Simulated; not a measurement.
# Magnetic state of 1 ML Co on Os(0001), hcp site, 2 substrate layers from several starts

A self-consistent run ends on one state, which hangs on the start. Several orders of 1 ML Co on Os(0001), hcp site, 2 substrate layers are therefore started and their energies compared.

Main program and level: unnamed code; PBE; plane-wave spin-polarised DFT, collinear, PAW, self-consistent single point; PAW set soft_1.

### 1. The structure

The cell holds 3 atoms: 2 Os and 1 Co. Cell: a = 2.734 Å, b = 2.734 Å, c = 18.247 Å, α = 90.0°, β = 90.0°, γ = 120.0°. pseudomorphic film on a typed substrate lattice, hard-sphere layer spacings, unrelaxed, 14 A of vacuum. Vacuum lies along c.

### 2. Start 1: ferro +

The first start has every moment pointing the same way.

File input.yaml:

```yaml
crystal:
  lattice:
    - [2.7341, 0.0, 0.0]
    - [-1.36705, 2.3678, 0.0]
    - [0.0, 0.0, 18.247237]
  atoms:
    - { symbol: Os, position: [0.0, 0.0, 0.38362] }
    - { symbol: Os, position: [0.666667, 0.333333, 0.501986] }
    - { symbol: Co, position: [0.0, 0.0, 0.61638], spin: 2.0 }
magnetization:
  spin_polarized: true
kpoints:
  mp_grid: { grid: [18, 18, 1] }
hamiltonian:
  xc: pbe
  pseudopotentials: { kind: paw, paw: { folder: soft_1 } }
scf:
  occupations: { method: fermi_dirac, width: 0.05 }
  lower_state_search: "off"
checkpoint:
  write: ground.run
  compress: false
  write_wavefunctions: false
  write_every: 100000
output:
  write_density: true
  write_potential: true
  elf: true
  volumetric_format: npy
```

Launch:

```
dft run input.yaml --threads 4 --pin off --max-ram 8192MiB --backend cpu --events-out ev --progress --plain --runs-dir out
```

Numbers of over 12 decimals in the logs are rounded to 6 here.

Output:

```text
Warning: the atoms were moved onto the symmetric positions of the space group found under crystal.symmetry.tolerance 1.0e-5 (fractional; no operation is sought that the atoms, as they stand in a round, miss by more than twice it, and no atom is moved by as much as it), and the run uses the moved positions. Before a round's move an operation carried an atom to 1.82e-6 Å from where it should land, the largest such dist [...]
Engine: dft, aarch64-unknown-linux-gnu
Pseudopotentials: kind: paw
Pseudopotential: Os, paw, valence charge 16, recommended cutoff 420 eV (normal), soft_1/Os.paw
Pseudopotential: Co, paw, valence charge 17, recommended cutoff 420 eV (normal), soft_1/Co.paw
Functional definition: PBE
  parameter kappa = 0.804
  parameter beta = 0.066725
  exchange = pbe_x(kappa = kappa, mu = beta*pi^2/3)
  correlation = pbe_c(beta = beta)
Crystal: 3 atoms, lattice volume = 118.129 Å³
Basis set: ecut = 420 eV, 2311 PW (Γ)
Bands: 31, of which v1, the nominal top of the filled ones, is band 25 counted from 1 (24 counted from 0)
Symmetry: 6 space group operations
Space group: P3m1 (ITA 156), of the structure as read, at distance tolerance 4.9e-5 Å
Magnetic group: BNS 156.49 (UNI 1279), of the structure as read, at distance tolerance 4.9e-5 Å
k-points: 37 of 324 (time reversal used)
Non-local potential: Os, projectors of the file, l = 0: 3, l = 1: 2, l = 2: 2, l = 3: 1
Non-local potential: Co, projectors of the file, l = 0: 3, l = 1: 2, l = 2: 3, l = 3: 1
PAW form: soft (Blöchl's): semilocal exchange-correlation on the pseudo side does not see the compensation charge
PAW one-centre angular grid: Os, 590 points (default); XC on 64 Gauss nodes
PAW one-centre angular grid: Co, 590 points (default); XC on 64 Gauss nodes
Initial density: superposition of atomic densities (neutral atoms: chi_scale 0, normalization atom)
Starting moments: Σ|m| = 2 μB on 1 of 3 sites
Initial wavefunctions: pseudopotential atomic-orbital guess
Functional: x = pbe(κ = 0.804, μ = 0.219515), c = pbe(β = 0.066725)
SCF iter   1: F=—  HF=-27897.365812 eV  |F-HF|=—  |Δ(HF+E_count)|=         —  Δρ=1.16e-1 (↑3.28e-2 ↓1.16e-1)  dr2=5.80e1  dr2_m=2.41e0  M=0.638 μB ∫|m|=0.859 μB  β_m=0.30  ethr=3.10e-3  ⟨swp⟩=8.8  Hψ=11701  notcnv=0
preconditioner: auto → LDOS  [metal: Δε(μ)=0.023 eV  Ē_g=6.040 eV  σ=0.050 eV  W_gap=0.11  n_scr=12 (ndim 8)  ℏωp=17.1 eV  f_vac=0.560  D(μ)=3.06/eV (n_scr^D=12)]
spin=Collinear: LDOS preconditioning applied to the charge; magnetization (m = ρ↑ − ρ↓) channel mixes plain (no charge-response kernel on spin).
SCF iter   2: F=—  HF=-27896.266950 eV  |F-HF|=—  |Δ(HF+E_count)|=    1.10e0  Δρ=7.50e-2 (↑2.78e-2 ↓7.50e-2)  dr2=3.21e1  dr2_m=7.31e-1  M=0.733 μB ∫|m|=1.012 μB  β_m=0.30  ethr=3.10e-3  ⟨swp⟩=2.0  Hψ=4131  notcnv=0  defer=54
SCF iter   3: F=—  HF=-27895.584069 eV  |F-HF|=—  |Δ(HF+E_count)|=   6.83e-1  Δρ=1.78e-2 (↑1.78e-2 ↓1.69e-2)  dr2=4.39e0  dr2_m=1.37e-2  M=1.129 μB ∫|m|=1.443 μB  β_m=0.30  ethr=3.10e-3  ⟨swp⟩=2.9  Hψ=3722  notcnv=0  defer=54
SCF iter   4: F=—  HF=-27895.501495 eV  |F-HF|=—  |Δ(HF+E_count)|=   8.26e-2  Δρ=1.34e-2 (↑1.34e-2 ↓5.25e-3)  dr2=2.78e-1  dr2_m=7.20e-2  M=1.261 μB ∫|m|=1.635 μB  β_m=1.00  ethr=3.10e-3  ⟨swp⟩=2.2  Hψ=3258  notcnv=0  defer=33
SCF iter   5: F=—  HF=-27895.536805 eV  |F-HF|=—  |Δ(HF+E_count)|=   3.53e-2  Δρ=1.13e-2 (↑4.47e-3 ↓1.13e-2)  dr2=1.68e-1  dr2_m=5.67e-2  M=1.366 μB ∫|m|=1.847 μB  β_m=1.00  ethr=5.67e-4  ⟨swp⟩=2.1  Hψ=3436  notcnv=0  defer=32
SCF iter   6: F=—  HF=-27895.545147 eV  |F-HF|=—  |Δ(HF+E_count)|=   8.34e-3  Δρ=3.04e-3 (↑1.72e-3 ↓3.04e-3)  dr2=5.85e-2  dr2_m=8.50e-4  M=1.336 μB ∫|m|=1.858 μB  β_m=0.30  ethr=3.43e-4  ⟨swp⟩=2.4  Hψ=3118  notcnv=0  defer=32
SCF iter   7: F=—  HF=-27895.571961 eV  |F-HF|=—  |Δ(HF+E_count)|=   2.68e-2  Δρ=3.26e-3 (↑1.33e-3 ↓3.26e-3)  dr2=2.07e-2  dr2_m=5.33e-3  M=1.387 μB ∫|m|=1.923 μB  β_m=1.00  ethr=1.19e-4  ⟨swp⟩=2.1  Hψ=2971  notcnv=0  defer=30
SCF iter   8: F=—  HF=-27895.579783 eV  |F-HF|=—  |Δ(HF+E_count)|=   7.82e-3  Δρ=9.70e-4 (↑4.23e-4 ↓9.70e-4)  dr2=1.36e-3  dr2_m=4.57e-4  M=1.392 μB ∫|m|=1.950 μB  β_m=1.00  ethr=4.23e-5  ⟨swp⟩=1.8  Hψ=2707  notcnv=0  defer=30
SCF iter   9: F=—  HF=-27895.588521 eV  |F-HF|=—  |Δ(HF+E_count)|=   8.74e-3  Δρ=9.22e-4 (↑6.60e-4 ↓9.22e-4)  dr2=5.35e-4  dr2_m=6.50e-4  M=1.402 μB ∫|m|=1.975 μB  β_m=1.00  ethr=2.77e-6  ⟨swp⟩=2.1  Hψ=4385  notcnv=0  defer=30
SCF iter  10: F=—  HF=-27895.593261 eV  |F-HF|=—  |Δ(HF+E_count)|=   4.74e-3  Δρ=9.02e-4 (↑4.66e-4 ↓9.02e-4)  dr2=6.54e-4  dr2_m=4.97e-4  M=1.412 μB ∫|m|=1.995 μB  β_m=1.00  ethr=1.09e-6  ⟨swp⟩=2.0  Hψ=4084  notcnv=0  defer=30
SCF iter  11: F=—  HF=-27895.596330 eV  |F-HF|=—  |Δ(HF+E_count)|=   3.07e-3  Δρ=6.99e-4 (↑3.42e-4 ↓6.99e-4)  dr2=4.67e-4  dr2_m=2.87e-4  M=1.419 μB ∫|m|=2.009 μB  β_m=0.30  ethr=1.09e-6  ⟨swp⟩=2.0  Hψ=4048  notcnv=0  defer=29
Mixer restart at iter 11: flushing history
spin-set hold released at iteration 11 (site moments contracting): the magnetisation degrees of freedom join the quasi-Newton model from the next iteration; the mixer history was flushed
SCF iter  12: F=—  HF=-27895.599124 eV  |F-HF|=—  |Δ(HF+E_count)|=   2.79e-3  Δρ=1.25e-3 (↑5.06e-4 ↓1.25e-3)  dr2=2.09e-3  dr2_m=8.16e-4  M=1.427 μB ∫|m|=2.022 μB  β_m=0.65  ethr=9.53e-7  ⟨swp⟩=2.0  Hψ=3848  notcnv=0  defer=28
SCF iter  13: F=—  HF=-27895.601808 eV  |F-HF|=—  |Δ(HF+E_count)|=   2.68e-3  Δρ=1.75e-3 (↑6.73e-4 ↓1.75e-3)  dr2=5.11e-3  dr2_m=1.54e-3  M=1.440 μB ∫|m|=2.042 μB  β_m=0.54  ethr=9.53e-7  ⟨swp⟩=2.0  Hψ=4106  notcnv=0  defer=28
SCF iter  14: F=—  HF=-27895.602392 eV  |F-HF|=—  |Δ(HF+E_count)|=   5.84e-4  Δρ=7.53e-4 (↑3.59e-4 ↓7.53e-4)  dr2=1.31e-3  dr2_m=4.67e-5  M=1.446 μB ∫|m|=2.060 μB  β_m=0.56  ethr=9.53e-7  ⟨swp⟩=2.3  Hψ=3639  notcnv=0  defer=28
SCF iter  15: F=—  HF=-27895.602610 eV  |F-HF|=—  |Δ(HF+E_count)|=   2.17e-4  Δρ=3.82e-4 (↑8.39e-5 ↓3.82e-4)  dr2=1.20e-4  dr2_m=3.91e-5  M=1.450 μB ∫|m|=2.069 μB  β_m=0.50  ethr=9.53e-7  ⟨swp⟩=2.5  Hψ=4207  notcnv=0  defer=28
SCF iter  16: F=—  HF=-27895.602639 eV  |F-HF|=—  |Δ(HF+E_count)|=   2.98e-5  Δρ=7.41e-5 (↑7.41e-5 ↓4.18e-5)  dr2=3.49e-6  dr2_m=3.07e-6  M=1.450 μB ∫|m|=2.070 μB  β_m=0.58  ethr=2.45e-7  ⟨swp⟩=2.7  Hψ=4057  notcnv=0  defer=28
SCF iter  17: F=—  HF=-27895.602655 eV  |F-HF|=—  |Δ(HF+E_count)|=   1.58e-5  Δρ=4.84e-5 (↑1.99e-5 ↓4.84e-5)  dr2=3.99e-6  dr2_m=9.21e-7  M=1.450 μB ∫|m|=2.070 μB  β_m=0.60  ethr=7.11e-9  ⟨swp⟩=2.6  Hψ=4262  notcnv=0  defer=28
SCF iter  18: F=—  HF=-27895.602660 eV  |F-HF|=—  |Δ(HF+E_count)|=   4.45e-6  Δρ=1.10e-5 (↑1.10e-5 ↓1.02e-5)  dr2=2.07e-7  dr2_m=6.46e-8  M=1.450 μB ∫|m|=2.071 μB  β_m=0.80  ethr=7.11e-9  ⟨swp⟩=2.3  Hψ=3254  notcnv=0  defer=28
SCF iter  19: F=-27895.602661 eV  HF=-27895.602661 eV  |F-HF|=1.71e-8  |Δ(HF+E_count)|=   9.98e-7  Δρ=4.14e-6 (↑3.05e-6 ↓4.14e-6)  dr2=5.56e-8  dr2_m=8.84e-9  M=1.450 μB ∫|m|=2.071 μB  ethr=2.04e-10  ⟨swp⟩=8.1  Hψ=7891  notcnv=0
SCF 1 converged in 19 iterations: F = -27895.602661 eV  dr2 = 5.56e-8
  greatest PAW one-centre occupation: 1.001 electrons in one spin orbital (limit 2), on the Co atom at site 2 (counted from 0), in its partial waves of l = 1
WARN: The output density's exchange-correlation potential varies sharply where the density is thin. Do not read a vacuum level from v_tot or v_xc, or from such a field of the output density. On a cell that repeats whose density bears no net charge and no dipole along the vacuum's axis use v_es (v_loc + v_h of the components); under efield.dipole_correction with no amplitude use v_es + v_field, which holds any externa [...]
SCF converged after 19 iterations
Magnetization: 1.4496 μB (25.2248 up, 23.7752 down)
Absolute magnetization: 2.0726 μB (∫|ρ↑−ρ↓|, with the PAW one-centre terms)
Spin contamination: 0.2613 ħ² per cell (⟨S²⟩ above its minimum at these occupations)
Per-site moments (μB) at R_I (Å): [(-0.177469, 1.103523), (0.033322, 1.079529), (1.659657, 1.079529)]
Free energy (F): -27895.602661 eV
Harris-Foulkes:  -27895.602661 eV  (|F-HF|=1.71e-8)
Internal energy: -27895.578297 eV  (E = F + TS)
E sigma→0 (E₀):  -27895.590479 eV
Entropy (-TS):   -0.024363 eV (-8.121 meV/atom)
Fermi energy:    4.680714 eV
--- Per-component energies (eV) ---
  E_band       = -1281.299518
  E_kinetic    = 1266.061339
  E_local      = -49583.337776  (includes V_loc(G=0)·N_el)
  E_nonlocal   = 829.708118
  E_hartree    = 23933.501440
  E_xc         = -554.296349
  E_vxc        = -603.445057  (∫ρ·V_xc dr)
  E_paw        = -19667.788846  (= ΣΔE_a)
  E_vpaw       = -1057.284162  (= ΣTr[D̂ρ^β])
  E_aug_tail   = 0.000866  (compensation charges beyond the density's cutoff)
  E_ewald      = 15880.572910
  E_smearing   = -0.024363  (= −TS)
  E_closure    = 0.000000  (closes the sum)
  Σ components = -27895.602661   (vs F -27895.602661, Δ=0.00e0)
--- Band table (eV; the first three rows and the last of 74) ---
  k-point 0 ↑: bands = [... 21 lower, 2.5825, 2.5825, 3.2848, 3.2848, 3.6635, 4.7786, 4.7786, 5.1209, ... 2 higher]
  k-point 1 ↑: bands = [... 21 lower, 2.5432, 2.6406, 3.2170, 3.2768, 3.6163, 4.6642, 4.7458, 5.0402, ... 2 higher]
  k-point 2 ↑: bands = [... 21 lower, 2.5086, 2.8236, 3.0445, 3.2758, 3.4114, 4.4119, 4.6759, 5.3196, ... 2 higher]
  k-point 36 ↓: bands = [... 21 lower, 3.8376, 3.9555, 5.2712, 5.3848, 5.5534, 6.1294, 9.7171, 10.6026, ... 2 higher]
```

The job ended after 25 s (4 threads of Arm Neoverse N1, shared host; peak memory 0.58 GiB; 96 s of CPU time).

Site moment by atom:

```
atom  site moment (μB)
 Os1             -0.18
 Os2              0.03
 Co3              1.66
```

The run ends ferromagnetic, with moments up to 1.66 μB.

Spin density in the ca plane at fractional y = 0.000, with atoms of Os and Co within 0.2 Å of it.

Ten even steps from '0' (-0.1 e/Å³) to '9' (4.5 e/Å³), each cell a mean:
```
00000000000000000000000000251000000000000000
00000000000000000000000000010000000000000000
00000000000000000000000000000000000000000000
00000000000000000000000000000000000000000000
00000000000000000000000000000000000000000000
00000000000000000000000000000000000000000000
00000000000000000000000000131000000000000000
00000000000000000000000000593000000000000000
```
Columns run along c (18.2 Å), rows up along a (2.7 Å). Atoms in or near the plane, at fractional coordinates: Os at (0.38, 0.00), Co at (0.62, 0.00).

Valence density in the ca plane at fractional y = 0.000, with atoms of Os and Co within 0.2 Å of it. It is the smooth field of the valence electrons, not physical close to the nuclei.

Ten steps, logarithmic in the rise over the least value, from '0' (0 e/Å³) to '9' (39 e/Å³), each cell a mean:
```
00000000000000146652111113786100000000000000
00000000000000134532112111453100000000000000
00000000000000012221123211111000000000000000
00000000000000011111133211110000000000000000
00000000000000011211123211111000000000000000
00000000000000024421122111232000000000000000
00000000000000145642111112675100000000000000
00000000000000146652111113897200000000000000
```
Columns run along c (18.2 Å), rows up along a (2.7 Å). Atoms in or near the plane, at fractional coordinates: Os at (0.38, 0.00), Co at (0.62, 0.00).

ELF in the ca plane at fractional y = 0.000, with atoms of Os and Co within 0.2 Å of it. It is the smooth field of the valence electrons, not physical close to the nuclei.

Values, 5 rows by 16 columns, each cell a mean:
```
0.00 0.00 0.00 0.02 0.10 0.38 0.52 0.33 0.32 0.34 0.28 0.06 0.01 0.00 0.00 0.00
0.00 0.00 0.00 0.02 0.14 0.31 0.35 0.32 0.32 0.23 0.21 0.12 0.02 0.00 0.00 0.00
0.00 0.00 0.00 0.02 0.17 0.37 0.33 0.31 0.34 0.26 0.28 0.15 0.02 0.00 0.00 0.00
0.00 0.00 0.00 0.02 0.12 0.32 0.42 0.32 0.31 0.25 0.20 0.10 0.01 0.00 0.00 0.00
0.00 0.00 0.00 0.01 0.09 0.40 0.51 0.32 0.32 0.39 0.33 0.06 0.01 0.00 0.00 0.00
```
Columns run along c (18.2 Å), rows up along a (2.7 Å). Atoms in or near the plane, at fractional coordinates: Os at (0.38, 0.00), Co at (0.62, 0.00).

### 3. Order 2, typed as antiferro q=(0,1/2,0) +−

Wavevectors q are in fractions of the reciprocal vectors of the first cell as typed.

Now an order with opposed moments, at the same cutoff and smearing.

The cell is doubled to 6 atoms to hold this order.

input.yaml, the sections that differ from step 2:

```yaml
crystal:
  lattice:
    - [2.7341, 0.0, 0.0]
    - [-2.7341, 4.7356, 0.0]
    - [0.0, 0.0, 18.247237]
  atoms:
    - { symbol: Os, position: [0.0, 0.0, 0.38362] }
    - { symbol: Os, position: [0.0, 0.5, 0.38362] }
    - { symbol: Os, position: [0.666667, 0.1666665, 0.501986] }
    - { symbol: Os, position: [0.666667, 0.6666665, 0.501986] }
    - { symbol: Co, position: [0.0, 0.0, 0.61638], spin: 2.0 }
    - { symbol: Co, position: [0.0, 0.5, 0.61638], spin: -2.0 }
kpoints:
  mp_grid: { grid: [18, 9, 1] }
# magnetization, hamiltonian, scf, checkpoint: as in step 2
# output: removed
```

Output:

```text
[...]
Crystal: 6 atoms, lattice volume = 236.258 Å³
Basis set: ecut = 420 eV, 4599 PW (Γ)
Bands: 62, of which v1, the nominal top of the filled ones, is band 49 counted from 1 (48 counted from 0)
Symmetry: 2 space group operations
[...]
k-points: 50 of 162 (time reversal used)
[...]
Starting moments: Σ|m| = 4 μB on 2 of 6 sites
Starting magnetic order: antiferromagnet; a translation exchanges its spin sublattices: spin-degenerate at every k-point
[...]
SCF iter   1: F=—  HF=-55794.720252 eV  |F-HF|=—  |Δ(HF+E_count)|=         —  Δρ=8.99e-2 (↑8.99e-2 ↓8.99e-2)  dr2=1.27e2  dr2_m=5.56e0  M=0.000 μB ∫|m|=1.464 μB  β_m=0.30  ethr=3.10e-3  ⟨swp⟩=8.2  Hψ=13982  notcnv=0  defer=34
[...]
SCF iter  24: F=-55791.009073 eV  HF=-55791.009073 eV  |F-HF|=1.70e-9  |Δ(HF+E_count)|=   2.80e-8  Δρ=4.26e-7 (↑4.25e-7 ↓4.26e-7)  dr2=1.87e-9  dr2_m=1.28e-10  M=0.000 μB ∫|m|=3.523 μB  ethr=6.74e-11  ⟨swp⟩=1.0  Hψ=6320  notcnv=0
SCF 1 converged in 24 iterations: F = -55791.009073 eV  dr2 = 1.87e-9
[...]
SCF converged after 24 iterations
an eigenvalue changed by more than its tolerance at an iteration that met the thresholds in force, so the SCF went on 1 time: the last check found none over its tolerance
Magnetization: 0.0000 μB (49.0000 up, 49.0000 down)
Absolute magnetization: 3.5325 μB (∫|ρ↑−ρ↓|, with the PAW one-centre terms)
[...]
Per-site moments (μB) at R_I (Å): [(0.023130, 1.103523), (-0.023130, 1.103523), (0.010636, 1.079529), (-0.010636, 1.079529), (1.533942, 1.079529), (-1.533942, 1.079529)]
Free energy (F): -55791.009073 eV
[...]
Internal energy: -55790.954986 eV  (E = F + TS)
E sigma→0 (E₀):  -55790.982029 eV
Entropy (-TS):   -0.054087 eV (-9.015 meV/atom)
Fermi energy:    4.685690 eV
[...]
```

Elapsed: 57 s, on 4 threads; peak memory 1.1 GiB.

Site moment by atom:

```
atom  site moment (μB)
 Os1              0.02
 Os2             -0.02
 Os3              0.01
 Os4             -0.01
 Co5              1.53
 Co6             -1.53
```

The run ends antiferromagnetic, with moments up to 1.53 μB, 32.7 meV an atom above the first run in free energy.

### 4. Energies of the orders

Lowest of the starts tried; no proof of the ground state. Ranking, by row:

```
             typed order        final state  order kept  energy over the lowest (meV an atom)  energy (meV a magnetic atom)  largest moment (μB)  net moment (μB a cell)  atoms
                 ferro +      ferromagnetic         yes                                     0                             0                 1.66                    1.45      3
antiferro q=(0,1/2,0) +-  antiferromagnetic         yes                                 32.71                         98.12                1.534                       0      6
```

### 5. Results

* lowest state found: ferromagnetic (typed ferro +)
* largest site moment in that state: 1.66 μB
* net moment a cell in that state: 1.45 μB
* next state: antiferromagnetic, 98.1 meV a magnetic atom higher

**Reading.** Of the runs that finished, the ferromagnetic state from the start «ferro +» lies lowest, with moments up to 1.66 μB, 98 meV a magnetic atom below the next, an antiferromagnetic state. The moment on Co3 and its copies runs from 1.53 to 1.66 μB over the orders, a modest change.

To bear in mind: Only free energies at a smearing of 0.05 eV are compared; with states at the Fermi level the differences shift at zero width. Only the starts of this study were tried, which is no proof of the ground state: further patterns and wavevectors are not in the ranking. The program's own search for lower states was off in the run that this rests on.

[Logs and program files are shortened in this print: banners, set-up blocks, solver, clock and traceback lines can be left out without a mark of their own.]

[Logs are printed without paths, hosts, clocks, repeated set-up lines and the standing remarks that a program may print on its own settings, such as how far it seeks lower states.]

[Hosts, paths, dates, database ids (printed as entryN), source tags and the programs' standing remarks are cut or masked in the printed files.]

[Where a cell is said to come from a database of computed structures, the database is the Materials Project.]
